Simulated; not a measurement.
# Mo2CO2 monolayer: from the cell to its phonons, part 2 of 2

How does Mo2CO2 monolayer vibrate, and is this structure a minimum?

DFT LDA, scalar-relativistic, plane waves, PAW.

So far. Step 4 (Tight relaxation): The largest force component left is 0.046 meV/Å, within the tolerances set. Step 5 (Modes at Γ): Before it was imposed, the acoustic sum rule was missed by 9.1e-5 eV/Å². Small misses are needed for a sound result but don't prove that mesh and cutoff are converged. The lowest optical mode is real, 176 cm⁻¹.

## 6. The dispersion

Stability and thermal properties need the whole zone. Linear response on a 4×4×1 q mesh gives force constants as far as a supercell of that size would.

The input, input.yaml:

```yaml
crystal:
  lattice:
    - [3.0473603928, 0.0, 0.0]
    - [-1.5236801964, 2.6390915146, 0.0]
    - [0.0, 0.0, 32.6]
  atoms:
    - { symbol: C, position: [0.0, 0.0, 0.3067484663] }
    - { symbol: Mo, position: [0.3333333333, 0.6666666667, 0.3407459856] }
    - { symbol: Mo, position: [0.6666666667, 0.3333333333, 0.2727509469] }
    - { symbol: O, position: [0.6666666667, 0.3333333333, 0.3742147815] }
    - { symbol: O, position: [0.3333333333, 0.6666666667, 0.239282151] }
  periodic: [true, true, false]
kpoints:
  mp_grid: { grid: [20, 20, 1] }
hamiltonian:
  xc: lda
scf:
  occupations: { method: methfessel_paxton, width: 0.15 }
output:
  eigenvalues: true
phonons:
  method: dfpt
  qmesh: [4, 4, 1]
  temperatures: { t_max: 1000, t_step: 50 }
  qpath:
    path:
      - [0.0, 0.0, 0.0]
      - [0.5, 0.0, 0.0]
      - [0.33333333, 0.33333333, 0.0]
      - [0.0, 0.0, 0.0]
    npoints: 10
```

Run with:

```sh
$ dft run input.yaml --threads 8 --pin off --max-ram 14336MiB --backend cpu --events-out ev --progress --plain --runs-dir out
```

It took 19 min on 8 threads of Arm Neoverse V2, shared host; peak memory 5.4 GiB.

Numbers from this step:

```yaml
sum_rule_residual_before_enforcement: 6.51e-5 eV/Å²
lowest_frequency_on_the_path: -158.3 cm⁻¹
highest_frequency_on_the_path_or_at_a_solved_wavevector: 780.1 cm⁻¹
highest_optical_mode_at_the_zone_centre_no_lo_to_term: 772.5 cm⁻¹
lowest_optical_zone_centre_mode: 153.1 cm⁻¹
lowest_mode_on_the_q_mesh_acoustic_modes_at_gamma_apart: -157.4 cm⁻¹
```

Frequencies (cm⁻¹) solved at each irreducible wavevector; negative means imaginary. Frequencies by wavevector, by row:

| q in reciprocal lattice units | star | mode 1 | mode 2 | mode 3 | mode 4 | mode 13 | mode 14 | mode 15 |
| --- | --- | --- | --- | --- | --- | --- | --- | --- |
| 0 0 0 | 1 | 0 | 0 | 0 | 153.1 | 655.3 | 772.5 | 772.5 |
| 0 0.25 0 | 6 | -58 | -12.6 | 87.7 | 136.1 | 661.3 | 771.2 | 773.3 |
| 0 -0.5 0 | 3 | -122 | -106.4 | 94.6 | 140 | 661.5 | 761.5 | 769.4 |
| 0.25 0.25 0 | 6 | -157.4 | -91.7 | 87.5 | 141.4 | 647.6 | 765.7 | 780 |

Interpolated from a 4×4×1 q mesh. The phonon branches at the labelled points (cm⁻¹):

| point | branch 1 | branch 2 | branch 3 | branch 4 | branch 12 | branch 13 | branch 14 | branch 15 |
| --- | --- | --- | --- | --- | --- | --- | --- | --- |
| Γ | 0 | 0 | 0 | 153 | 553 | 655 | 772 | 772 |
| halfway | -58 | -13 | 88 | 136 | 525 | 661 | 771 | 773 |
| M | -122 | -106 | 95 | 140 | 506 | 662 | 762 | 769 |
| halfway | -140 | -112 | 83 | 150 | 497 | 649 | 765 | 775 |
| K | -118 | -86 | -86 | 174 | 490 | 636 | 774 | 774 |
| halfway | -124 | 58 | 86 | 133 | 516 | 660 | 768 | 778 |
| Γ | 0 | 0 | 0 | 153 | 553 | 655 | 772 | 772 |

Tetrahedra on a 24×24×1 mesh, mean over bins of 10 cm-1. Interpolated from a 4×4×1 q mesh. Phonon density of states against wavenumber; read off at these points:

wavenumber (cm⁻¹), phonon density of states (1/cm⁻¹/cell) and a bar:
```
     -155      0.009 ##
     -125      0.015 ####
     -105      0.023 ######
      -75      0.009 ##
      -55      0.007 ##
      -25      0.004 #
       -5      0.004 #
       25      0.004 #
       45      0.007 ##
       75      0.014 ###
       95      0.041 ##########
      125      0.013 ###
      145      0.060 ###############
      175      0.016 ####
      205      0.000 
      225      0.000 
      255      0.032 ########
      275      0.009 ##
      305      0.000 
      325      0.007 ##
      355      0.023 ######
      375      0.078 ####################
      405      0.065 ################
      425      0.000 
      455      0.000 
      485      0.000 
      505      0.062 ################
      535      0.016 ####
      555      0.001 
      585      0.000 
      605      0.000 
      635      0.004 #
      655      0.051 #############
      685      0.000 
      705      0.000 
      735      0.000 
      755      0.000 
      775      0.119 ##############################
      785      0.003 #
```

The partial phonon density of states has structure finer than the step of the table below, so its rows give means over 25 cm⁻¹, whole bins alone (the curve runs from -168 to 814 cm⁻¹). Peaks (cm⁻¹: height): C 659.1: 0.0404, 770.3: 0.0865; Mo -106.8: 0.0174, 90.9: 0.0282, 146.5: 0.0534, 251.5: 0.0252, 504.7: 0.00814; O 344.1: 0.0444, 375.0: 0.0579, 504.7: 0.0479.

Phonopy on the run's constants, 21x21x1 mesh, Gaussian sigma 7.0 cm-1. Interpolated from a 4×4×1 q mesh. Partial phonon density of states against wavenumber; means over each step; values in 1/cm⁻¹/cell:

| wavenumber (cm⁻¹) | C | Mo | O |
| --- | --- | --- | --- |
| -150 | 7.4e-4 | 0.00891 | 0.00123 |
| -125 | 0.00104 | 0.0137 | 0.00118 |
| -100 | 0.00113 | 0.0148 | 0.00108 |
| -75 | 5.9e-4 | 0.00821 | 6.7e-4 |
| -50 | 3.7e-4 | 0.00556 | 5.1e-4 |
| -25 | 2.6e-4 | 0.00412 | 4.3e-4 |
| 0 | 1.1e-4 | 0.00178 | 2.2e-4 |
| 25 | 2.4e-4 | 0.00385 | 4.8e-4 |
| 50 | 4.7e-4 | 0.00798 | 9.9e-4 |
| 75 | 7.4e-4 | 0.0159 | 0.00156 |
| 100 | 4.9e-4 | 0.0187 | 0.00103 |
| 125 | 1.1e-4 | 0.0208 | 8.3e-4 |
| 150 | 1.9e-4 | 0.0428 | 0.00214 |
| 175 | 7.1e-5 | 0.0122 | 4.7e-4 |
| 200 | 2.6e-6 | 6.4e-4 | 1.6e-5 |
| 225 | 3.1e-6 | 0.00409 | 2.9e-4 |
| 250 | 1.5e-5 | 0.0222 | 0.00273 |
| 275 | 1.8e-6 | 0.00926 | 0.00121 |
| 300 | 2.2e-6 | 1.6e-4 | 9.6e-5 |
| 325 | 3.2e-4 | 0.00116 | 0.0162 |
| 350 | 4.5e-4 | 0.00236 | 0.0384 |
| 375 | 3.2e-4 | 0.00218 | 0.0498 |
| 400 | 5.9e-4 | 0.00132 | 0.0407 |
| 425 | 9.8e-5 | 2.1e-4 | 0.00569 |
| 450 | 0 | 0 | 1.5e-6 |
| 475 | 9.1e-6 | 5.3e-4 | 0.00370 |
| 500 | 1.2e-4 | 0.00633 | 0.0389 |
| 525 | 1.7e-4 | 0.00351 | 0.0217 |
| 550 | 7.4e-5 | 7.0e-4 | 0.00425 |
| 575 | 0 | 8.4e-6 | 6.1e-5 |
| 600 | 1.1e-6 | 0 | 0 |
| 625 | 0.00181 | 1.2e-4 | 6.0e-5 |
| 650 | 0.0247 | 0.00134 | 0.00123 |
| 675 | 0.00979 | 4.8e-4 | 5.5e-4 |
| 700 | 6.0e-6 | 5.0e-7 | 5.0e-7 |
| 725 | 4.3e-6 | 0 | 0 |
| 750 | 0.0131 | 5.4e-4 | 3.1e-4 |
| 775 | 0.0590 | 0.00282 | 0.00114 |
| 800 | 0.00290 | 1.6e-4 | 4.9e-5 |

Symmetry leaves 4 wavevectors to solve. The lowest mode among them, the acoustic zeros apart, lies at q = (0.25, 0.25, 0) and is imaginary, 157.4i cm⁻¹, so the energy falls along it.

## 7. Isotope substitution, element C, natural mass 12.011 amu

An isotope changes the mass and not the force constants, so no new electronic calculation is needed; the shifts show which modes move this element.

The same force constants with the mass of C changed from 12.011 to 13.003 u (phonopy, no LO-TO term). Both lists are sorted by frequency; levels can cross, so a row need not hold one and the same mode. Modes under 3 cm⁻¹ are left out. Isotope shifts, by row, the first 40 of 57 rows:

| q | rank | natural mass (cm⁻¹) | changed mass (cm⁻¹) |
| --- | --- | --- | --- |
| 0 0 0 | 4 | 153.1 | 153.1 |
| 0 0 0 | 5 | 153.1 | 153.1 |
| 0 0 0 | 6 | 274.5 | 274.5 |
| 0 0 0 | 7 | 335.3 | 335.3 |
| 0 0 0 | 8 | 335.3 | 335.3 |
| 0 0 0 | 9 | 359.9 | 359.9 |
| 0 0 0 | 10 | 359.9 | 359.9 |
| 0 0 0 | 11 | 541.5 | 540.2 |
| 0 0 0 | 12 | 553.2 | 553.2 |
| 0 0 0 | 13 | 655.3 | 632.7 |
| 0 0 0 | 14 | 772.5 | 744 |
| 0 0 0 | 15 | 772.5 | 744 |
| 0 0.25 0 | 1 | -58.04 | -57.91 |
| 0 0.25 0 | 2 | -12.56 | -12.53 |
| 0 0.25 0 | 3 | 87.68 | 87.49 |
| 0 0.25 0 | 4 | 136.1 | 136.1 |
| 0 0.25 0 | 5 | 146.3 | 146.3 |
| 0 0.25 0 | 6 | 237.7 | 237.7 |
| 0 0.25 0 | 7 | 343.1 | 342.6 |
| 0 0.25 0 | 8 | 346.3 | 346.3 |
| 0 0.25 0 | 9 | 373.5 | 373.4 |
| 0 0.25 0 | 10 | 403.7 | 403.4 |
| 0 0.25 0 | 11 | 513.5 | 513.4 |
| 0 0.25 0 | 12 | 524.6 | 524.5 |
| 0 0.25 0 | 13 | 661.3 | 638.1 |
| 0 0.25 0 | 14 | 771.2 | 743.1 |
| 0 0.25 0 | 15 | 773.3 | 745 |
| 0 -0.5 0 | 1 | -122 | -121.7 |
| 0 -0.5 0 | 2 | -106.4 | -106 |
| 0 -0.5 0 | 3 | 94.62 | 94.62 |
| 0 -0.5 0 | 4 | 140 | 140 |
| 0 -0.5 0 | 5 | 150.7 | 150.6 |
| 0 -0.5 0 | 6 | 255.6 | 255.6 |
| 0 -0.5 0 | 7 | 348.5 | 348.5 |
| 0 -0.5 0 | 8 | 359.3 | 359.3 |
| 0 -0.5 0 | 9 | 395.2 | 394.7 |
| 0 -0.5 0 | 10 | 411.8 | 411.8 |
| 0 -0.5 0 | 11 | 500.5 | 500.3 |
| 0 -0.5 0 | 12 | 506.2 | 506.2 |
| 0 -0.5 0 | 13 | 661.5 | 638 |

A mode of this element alone would shift by -3.89 %. The highest zone-centre frequency without the field goes from 772.5 to 744.0 cm⁻¹ (-3.7 %). The product of the frequency ratios over all optical modes at Γ is 0.893; the product rule, (m/m′)^(3k/2) (M′/M)^(3/2) with k = 1 such atoms and M the mass of the cell, gives 0.893.

## 8. Another isotope, element Mo, natural mass 95.95 amu

The same for Mo, from 95.95 to 99.91 u.

The same force constants with the mass of Mo changed from 95.950 to 99.907 u (phonopy, no LO-TO term). Both lists are sorted by frequency; levels can cross, so a row need not hold one and the same mode. Modes under 3 cm⁻¹ are left out. Isotope shifts, by row, the first 40 of 57 rows:

| q | rank | natural mass (cm⁻¹) | changed mass (cm⁻¹) |
| --- | --- | --- | --- |
| 0 0 0 | 4 | 153.1 | 150.1 |
| 0 0 0 | 5 | 153.1 | 150.1 |
| 0 0 0 | 6 | 274.5 | 269.7 |
| 0 0 0 | 7 | 335.3 | 334.3 |
| 0 0 0 | 8 | 335.3 | 334.3 |
| 0 0 0 | 9 | 359.9 | 359.8 |
| 0 0 0 | 10 | 359.9 | 359.8 |
| 0 0 0 | 11 | 541.5 | 539.7 |
| 0 0 0 | 12 | 553.2 | 551.7 |
| 0 0 0 | 13 | 655.3 | 655.1 |
| 0 0 0 | 14 | 772.5 | 771.9 |
| 0 0 0 | 15 | 772.5 | 771.9 |
| 0 0.25 0 | 1 | -58.04 | -57.03 |
| 0 0.25 0 | 2 | -12.56 | -12.35 |
| 0 0.25 0 | 3 | 87.68 | 86.2 |
| 0 0.25 0 | 4 | 136.1 | 133.5 |
| 0 0.25 0 | 5 | 146.3 | 143.7 |
| 0 0.25 0 | 6 | 237.7 | 233.2 |
| 0 0.25 0 | 7 | 343.1 | 342.4 |
| 0 0.25 0 | 8 | 346.3 | 345.8 |
| 0 0.25 0 | 9 | 373.5 | 373.1 |
| 0 0.25 0 | 10 | 403.7 | 403.2 |
| 0 0.25 0 | 11 | 513.5 | 512 |
| 0 0.25 0 | 12 | 524.6 | 523.4 |
| 0 0.25 0 | 13 | 661.3 | 660.9 |
| 0 0.25 0 | 14 | 771.2 | 770.6 |
| 0 0.25 0 | 15 | 773.3 | 772.6 |
| 0 -0.5 0 | 1 | -122 | -119.8 |
| 0 -0.5 0 | 2 | -106.4 | -104.6 |
| 0 -0.5 0 | 3 | 94.62 | 92.74 |
| 0 -0.5 0 | 4 | 140 | 137.2 |
| 0 -0.5 0 | 5 | 150.7 | 147.8 |
| 0 -0.5 0 | 6 | 255.6 | 251.7 |
| 0 -0.5 0 | 7 | 348.5 | 348.4 |
| 0 -0.5 0 | 8 | 359.3 | 359 |
| 0 -0.5 0 | 9 | 395.2 | 395.2 |
| 0 -0.5 0 | 10 | 411.8 | 411.8 |
| 0 -0.5 0 | 11 | 500.5 | 499.4 |
| 0 -0.5 0 | 12 | 506.2 | 504 |
| 0 -0.5 0 | 13 | 661.5 | 660.6 |

A mode of this element alone would shift by -2.00 %. The highest zone-centre frequency without the field goes from 772.5 to 771.9 cm⁻¹ (-0.1 %). The product of the frequency ratios over all optical modes at Γ is 0.931; the product rule, (m/m′)^(3k/2) (M′/M)^(3/2) with k = 2 such atoms and M the mass of the cell, gives 0.931.

## 9. Another isotope, element O, natural mass 15.999 amu

The same for O, from 16.00 to 18.00 u.

A mode of this element alone would shift by -5.72 %. The highest zone-centre frequency without the field goes from 772.5 to 772.0 cm⁻¹ (-0.1 %). The product of the frequency ratios over all optical modes at Γ is 0.720; the product rule, (m/m′)^(3k/2) (M′/M)^(3/2) with k = 2 such atoms and M the mass of the cell, gives 0.720.

## 10. Summary of results

| Property | Result |
| --- | --- |
| space group after relaxation (within 0.01 Å) | P-3m1 |
| area per atom | 1.61 Å² |
| electronic character | no gap on this mesh |
| highest optical mode at the zone centre (no LO-TO term) | 773 cm⁻¹ |
| lowest optical zone-centre mode | 176 cm⁻¹ |
| lowest mode on the q mesh (acoustic modes at Γ apart) | -157 cm⁻¹ |
| highest frequency on the path or at a solved wavevector | 780 cm⁻¹ |
| imaginary modes on the 4×4×1 q mesh | yes |

What this shows: Modes are clearly imaginary (beyond 10i cm⁻¹) at 3 of the 4 irreducible wavevectors, most at q = (0.25, 0.25, 0) (157.4i cm⁻¹), so this structure is not a minimum of the energy. The optical modes at Γ span 176 to 773 cm⁻¹. The highest mode in this list at Γ, 772.6 cm⁻¹, is mostly motion of C (95 % of the kinetic energy). With no gap, or one that is small against the smearing, the frequencies hang on the k mesh and the smearing, most of all near Kohn anomalies. In a sheet or slab the interpolated bending branch near Γ is rough, since the rotational sum rule isn't imposed. The starting cell was built on a prototype and not taken from a measurement. These are harmonic frequencies at zero temperature: anharmonic shifts, linewidths and thermal expansion are left out.

[Logs are printed without paths, hosts, clocks, repeated set-up lines and the standing remarks that a program may print on its own settings, such as how far it seeks lower states.]

[Hosts, paths, dates, database ids (printed as entryN), source tags and the programs' standing remarks are cut or masked in the printed files.]
